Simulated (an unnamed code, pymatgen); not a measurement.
**An unknown phase: cell and symmetry from its lines**

The list is the powder pattern of one crystalline phase, taken with neutrons of λ = 1.909 Å. It contains Bi, Nb and Mg. Its calculated density is 5.20 g/cm³.

Calculated pattern (pymatgen): kinematic powder neutron diffraction, constant wavelength, bound coherent scattering lengths of natural elements, Lorentz factor 1/(sin² θ cos θ), nuclear scattering alone, no thermal factor. In this Laue class inequivalent planes fall at the same angle; a line is named by one strong member, which may differ between radiations. Listed are all lines between 0° and 65°.

```tsv
2θ (°)	d (Å)	I
17.924	6.1274	4.7
26.851	4.1111	15.0
32.472	3.4139	16.8
36.306	3.0637	1.1
45.729	2.4566	100.0
47.425	2.3735	85.9
51.095	2.2133	4.0
55.337	2.0555	4.1
55.722	2.0425	0.8
58.653	1.9488	6.0
61.156	1.8763	2.8
62.910	1.8292	5.4
```

**Task.** Index the lines, give the cell and say what the absences tell of the space group.

The lines index on hexagonal axes, where 1/d² = 4(h² + hk + k²)/(3a²) + l²/c². Least squares over the listed lines gives 4/(3a²) = 0.059168 and 1/c² = 0.026635 Å⁻².

```
2θ (°)  1/d² obs  hkl  1/d² calc
17.924   0.02664  001    0.02664
26.851   0.05917  100    0.05917
32.472   0.08580  101    0.08580
36.306   0.10654  002    0.10654
45.729   0.16571  012    0.16571
47.425   0.17751  110    0.17751
51.095   0.20414  111    0.20414
55.337   0.23667  200    0.23667
55.722   0.23971  003    0.23972
58.653   0.26331  201    0.26331
61.156   0.28405  112    0.28405
62.910   0.29889  103    0.29888
```

Cell: a = 4.7471 Å, c = 6.1274 Å; volume 119.6 Å³.

In the true structure no condition holds for general hkl: the lattice is primitive. The space group sets no further condition on zones or rows. Absences alone leave P3, P-3, P312, P321, P3m1, P31m, P-31m, P-3m1, P6, P-6, P6/m, P622, P6mm, P-6m2, P-62m and P6/mmm; intensities must choose among them.

The cell's mass is ρV/1.6605 = 375 u, which 1 × Mg3NbBi (374.80 u each) matches.

Structure used (Mg₃NbBi, P3m1 (no. 156)):

```csv
site,atom,x,y,z
1a,Bi,0,0,0.8285
1b,Nb,1/3,2/3,0.0648
1b,Mg,1/3,2/3,0.5512
1a,Mg,0,0,0.3180
1c,Mg,2/3,1/3,0.2416
```

The structure is made up (other elements in a known structure type) and was relaxed with DFT (PBE) in that symmetry; it need not be stable.

What the underlying runs cost (Mg3NbBi), all on 4 threads of Arm Neoverse V1, shared host:

| program | run | level | atoms | k-mesh | cutoff | wall time |
| --- | --- | --- | --- | --- | --- | --- |
| pymatgen | neutron powder pattern | – | – | – | – | 1.6 s |
| unnamed code | cell relaxation | PBE | 5 | 7×7×4 | 420 eV | 49 s |

[Logs are printed without paths, hosts, clocks, repeated set-up lines and the standing remarks that a program may print on its own settings, such as how far it seeks lower states.]

[A formula made up here can match a known compound.]
